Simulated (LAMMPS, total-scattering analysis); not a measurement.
**From input file to S(Q): (Rb0.14,Li0.86)(F0.47,Cl0.53)**

The run below follows (Rb0.14,Li0.86)(F0.47,Cl0.53) down in temperature and asks what total scattering would show at each stop.

Method: classical molecular dynamics (LAMMPS) with the embedded-ion method for alkali halides (Zhou, file ffield.eim of the LAMMPS distribution). Composition: Rb 7.2, Li 42.8, F 23.5, Cl 26.5 atom %; 600 atoms.

## The run

The step of 2 fs has to resolve the fastest vibration, that of the lightest atoms and stiffest bonds. The random start is relaxed with capped moves and melted at fixed volume, so that it is forgotten as far as a few ps allow. The hottest part of the cooling also runs at fixed volume, because an open network can foam at zero pressure; below that the barostat finds the density.

The input, in.lmp:

```
# melt and quench of (Rb0.14,Li0.86)(F0.47,Cl0.53)
units metal
atom_style charge
boundary p p p
region box block 0 23.9736 0 23.9736 0 23.9736
create_box 4 box
mass 1 85.4678   # Rb
mass 2 6.9400   # Li
mass 3 18.9984   # F
mass 4 35.4500   # Cl
create_atoms 1 random 43 3285 NULL overlap 2.05 maxtry 2000
create_atoms 2 random 257 3292 NULL overlap 2.05 maxtry 2000
create_atoms 3 random 141 3299 NULL overlap 2.05 maxtry 2000
create_atoms 4 random 159 3306 NULL overlap 2.05 maxtry 2000
set type 1 charge 1
set type 2 charge 1
set type 3 charge -1
set type 4 charge -1
pair_style eim
pair_coeff * * Rb Li F Cl ffield.eim Rb Li F Cl
neigh_modify delay 0 every 1 check yes
thermo_style custom step time temp pe press density
thermo_modify norm yes
timestep 0.002
thermo 100
minimize 1e-4 1e-4 200 2000
reset_timestep 0
velocity all create 1800 3286 mom yes dist gaussian
fix lim all nve/limit 0.05
fix lan all langevin 1800 1800 0.2 3287 zero yes
thermo 500
run 1000 post no
unfix lim
unfix lan
thermo 1333
fix md all nvt temp 1800 1800 0.2
run 4000 post no
unfix md
thermo 500
fix md all nvt temp 1800 1700 0.2
run 1000 post no
unfix md
thermo 100
fix md all npt temp 1700 1600 0.2 iso 0 0 2
run 500 post no
unfix md
thermo 1250
fix md all npt temp 1600 1600 0.2 iso 0 0 2
run 2500 post no
unfix md
print "== production at 1600 K"
dump d all custom 200 s0.traj id type xu yu zu
dump_modify d sort id format float %.3f
thermo 100
fix md all npt temp 1600 1600 0.2 iso 0 0 2
run 4000 post no
unfix md
undump d
[... 1 more blocks of the same form, at 1400 K ...]
thermo 200
fix md all npt temp 1400 1200 0.2 iso 0 0 2
run 1000 post no
unfix md
thermo 1250
fix md all npt temp 1200 1200 0.2 iso 0 0 2
run 2500 post no
unfix md
print "== production at 1200 K"
dump d all custom 200 s2.traj id type xu yu zu
dump_modify d sort id format float %.3f
thermo 100
fix md all npt temp 1200 1200 0.2 iso 0 0 2
run 4000 post no
unfix md
undump d
```

```console
$ lmp -in in.lmp -log none -nocite
```

```text
[a thinned log: between the lines shown up to 5 are left out unmarked, longer gaps are marked]
LAMMPS (22 Jul 2025 - Update 4)
Created orthogonal box = (0 0 0) to (23.9736 23.9736 23.9736)
Created 43 atoms
Created 257 atoms
Created 141 atoms
Created 159 atoms
   Step          Time           Temp          PotEng         Press         Density
         0   0              0              11.06651       4196185.4      1.6600769
       100   0.2            0             -3.0155441     -86004.642      1.6600769
       200   0.4            0             -3.1550957     -87024.875      1.6600769
Loop time of 0.432778 s on 1 MPI rank(s) for 200 steps with 600 atoms
Minimization stats:
  Stopping criterion = max iterations
  Energy initial, next-to-last, final =
         0   0              1800          -3.1550957     -76220.907      1.6600769
[... 8 lines left out ...]
      5000   10             1828.376      -3.1745671     -27220.24       1.6600769
[... 8 lines left out ...]
      6100   12.2           1737.5677     -3.2005886     -11977.595      1.7115347
[... 8 lines left out ...]
      8750   17.5           1587.8664     -3.3127656      4925.0497      2.095859
== production at 1600 K (one thermo line in eight is kept)
     12200   24.4           1558.3589     -3.3648985      1032.3299      2.1822338
[... 8 lines left out ...]
     14000   28             1405.1873     -3.4233495     -1420.391       2.2218644
[... 7 lines left out ...]
== production at 1400 K (one thermo line in eight is kept)
   Step          Time           Temp          PotEng         Press         Density
[... 8 lines left out ...]
     20500   41             1401.0486     -3.4348763      781.83437      2.2471647
[... 8 lines left out ...]
     21500   43             1205.7471     -3.4772756     -4156.78        2.2705602
     24000   48             1271.0691     -3.4722563      6499.7711      2.29066
Loop time of 4.92763 s on 1 MPI rank(s) for 2500 steps with 600 atoms
== production at 1200 K (one thermo line in eight is kept)
   Step          Time           Temp          PotEng         Press         Density
     24000   48             1271.0691     -3.4722563      6499.7711      2.29066
     24800   49.6           1212.1154     -3.4768107     -7200.468       2.2618599
     25600   51.2           1210.3749     -3.4872994      3355.5279      2.2883695
     26400   52.8           1248.8606     -3.4816709     -2073.2372      2.277414
     27200   54.4           1197.3741     -3.4731864      2627.1123      2.2689373
     28000   56             1228.4124     -3.4807889      4711.8931      2.2845342
Loop time of 7.94429 s on 1 MPI rank(s) for 4000 steps with 600 atoms
```

Run time: 53 s on 1 thread of Intel(R) Xeon(R) 6975P-C (Granite Rapids), with other jobs on the host, peak memory 0.1 GiB.

## Analysis

S(Q) is the Faber–Ziman total, Σ ci cj fi fj (Sij − 1)/⟨f⟩² + 1. Below 4 Å⁻¹ the partials are summed on the cell's own reciprocal vectors (from 0.29 Å⁻¹) and folded with a Gaussian of σ = 0.07 Å⁻¹; above it they are transforms of g(r) out to 10.9 Å, tapered over the last 40 %. X-rays take neutral-atom form factors, neutrons coherent lengths (Rb 7.08, Li -1.93, F 5.654, Cl 9.5792 fm). Absorption by Li is ignored. G(r) = 4πrρ₀[g(r) − 1] carries the resolution of a Lorch-windowed transform up to 20 Å⁻¹. The patterns are simulated, not measured. The embedded-ion model was fitted to crystals and melts far too high, so its liquids freeze or slow down where the real salt flows. Each stop is averaged over 20 or 21 frames.

| T (K) | state | density (g/cm³) | first clear X-ray maximum (Å⁻¹) | its height (X-ray) | first clear neutron maximum (Å⁻¹) | its height (neutron) | Li–F (Å) | F around Li | Li–Cl (Å) | held | D over the elements, rough (10⁻⁹ m²/s) |
| --- | --- | --- | --- | --- | --- | --- | --- | --- | --- | --- | --- |
| 1600 | viscous | 2.168 | 2.36 | 1.88 | 2.09 | 4.60 | 2.03 | 1.93 | 2.45 | pressure | 0.17 to 0.41 |
| 1400 | rigid | 2.248 | 2.21 | 1.74 | 2.14 | 5.23 | 2.01 | 2.05 | 2.45 | pressure | - |
| 1200 | rigid | 2.278 | 2.25 | 1.95 | 2.16 | 5.21 | 2.03 | 2.05 | 2.45 | pressure | - |

X-ray S(Q):

```csv
Q (Å⁻¹),1600 K,1400 K,1200 K
0.8,-0.49,-0.49,-0.51
1.1,-0.46,-0.48,-0.46
1.4,-0.25,-0.28,-0.31
1.7,0.16,0.18,0.11
2.0,1.15,1.05,0.97
2.3,1.83,1.70,1.90
2.6,1.32,1.57,1.56
2.9,1.11,1.24,1.06
3.2,0.76,0.75,0.73
3.5,0.80,0.73,0.70
3.8,0.95,0.81,0.96
4.1,1.05,1.10,1.06
4.4,1.05,1.07,1.06
4.7,1.05,1.01,1.02
5.0,0.99,0.98,0.97
5.3,0.92,0.92,0.94
5.6,0.98,1.00,0.98
5.9,1.08,1.08,1.06
6.2,1.06,1.03,1.05
6.5,0.99,0.99,1.00
6.8,0.95,0.97,0.97
7.1,0.93,0.94,0.93
7.4,0.98,0.96,0.96
7.7,1.05,1.03,1.03
8.0,1.06,1.09,1.08
8.3,1.03,1.04,1.06
8.6,0.98,0.96,0.97
8.9,0.94,0.94,0.93
```

At 1200 K the maxima of S(Q), Q in Å⁻¹ (height), are X-ray: 2.25 (1.95), 4.20 (1.09), 6.01 (1.07), 8.06 (1.09); neutron: 2.16 (5.21), 4.17 (1.50), 6.85 (1.08), 9.73 (1.07). Its shells:

```csv
pair,first peak (Å),g there,first minimum (Å),g there,neighbours,X-ray weight (f = Z),neutron weight
Li–F,2.03,7.3,3.12,0.32,"2.1 F per Li, 3.7 Li per F",0.05,-0.17
Li–Cl,2.45,7.4,3.52,0.23,"3.6 Cl per Li, 5.8 Li per Cl",0.10,-0.33
F–F,2.77,3.2,3.72,0.78,3.6,0.04,0.14
Rb–F,2.77,11.7,3.78,0.15,"4.8 F per Rb, 1.4 Rb per F",0.10,0.11
Li–Li,3.00,3.0,3.90,0.86,7.6,0.01,0.05
Rb–Cl,3.23,6.1,4.08,0.25,"4.6 Cl per Rb, 1.2 Rb per Cl",0.21,0.20
F–Cl,3.26,2.9,4.16,0.60,"4.9 Cl per F, 4.3 F per Cl",0.17,0.54
Cl–Cl,3.67,2.9,4.60,0.79,6.9,0.18,0.51
Rb–Li,3.69,2.3,4.56,0.68,"8.9 Li per Rb, 1.5 Rb per Li",0.06,-0.07
Rb–Rb,4.11,3.3,5.74,0.47,3.6,0.06,0.02
```

Bonded neighbours (only these pairs count: cutoffs Rb–F 3.78 Å, Rb–Cl 4.08 Å, Li–F 3.12 Å, Li–Cl 3.52 Å): Rb: 7 3.5 %, 8 22 %, 9 31 %, 10 30 %, 11 9.3 %, 12 4.7 %; Li: 4 7.5 %, 5 31 %, 6 53 %, 7 7.9 %, 8 0.6 %; F: 3 1.4 %, 4 21 %, 5 38 %, 6 37 %, 7 2.8 %; Cl: 1 0.6 %, 2 0.6 %, 3 1.3 %, 4 2.7 %, 5 6.8 %, 6 19 %, 7 27 %, 8 29 %, 9 12 %, 10 0.8 %. For Rb–Cl and Li–F g doesn't fall to zero at the cutoff, so those shares hang on where it is put. F–Rb–F peak at 62°, Cl–Rb–Cl peak at 74° and Cl–Li–Cl peak at 92°. These counts come from 4 frames.

The tapered transform alone would put 1.84 at the X-ray maximum of 2.25 Å⁻¹, where the reciprocal vectors give 1.95: a cut in r lowers sharp peaks, which is why the direct sum is used there.

**Reading.** From 1600 to 1200 K the sample goes from a slowly flowing liquid to rigid on the time of the run, and the density goes from 2.168 to 2.278 g/cm³. The first Li–F shell holds 2.1 F at 2.03 Å. The first Li–Cl shell holds 3.6 Cl at 2.45 Å. Anions around each cation, with the position of the first peak: Rb 9.3 (Rb–F 2.77 Å, to 3.78 Å) and Li 5.6 (Li–F 2.03 Å, to 3.12 Å). The weights that differ most between the probes (X-ray, neutron): Li–Cl 0.10 and -0.33, F–Cl 0.17 and 0.54 and Cl–Cl 0.18 and 0.51. That the sample is rigid at 1200 K speaks of this model, density and window of 8.4 ps; the real substance may well flow.

[Logs are printed without paths, hosts, clocks, repeated set-up lines and the standing remarks that a program may print on its own settings, such as how far it seeks lower states.]
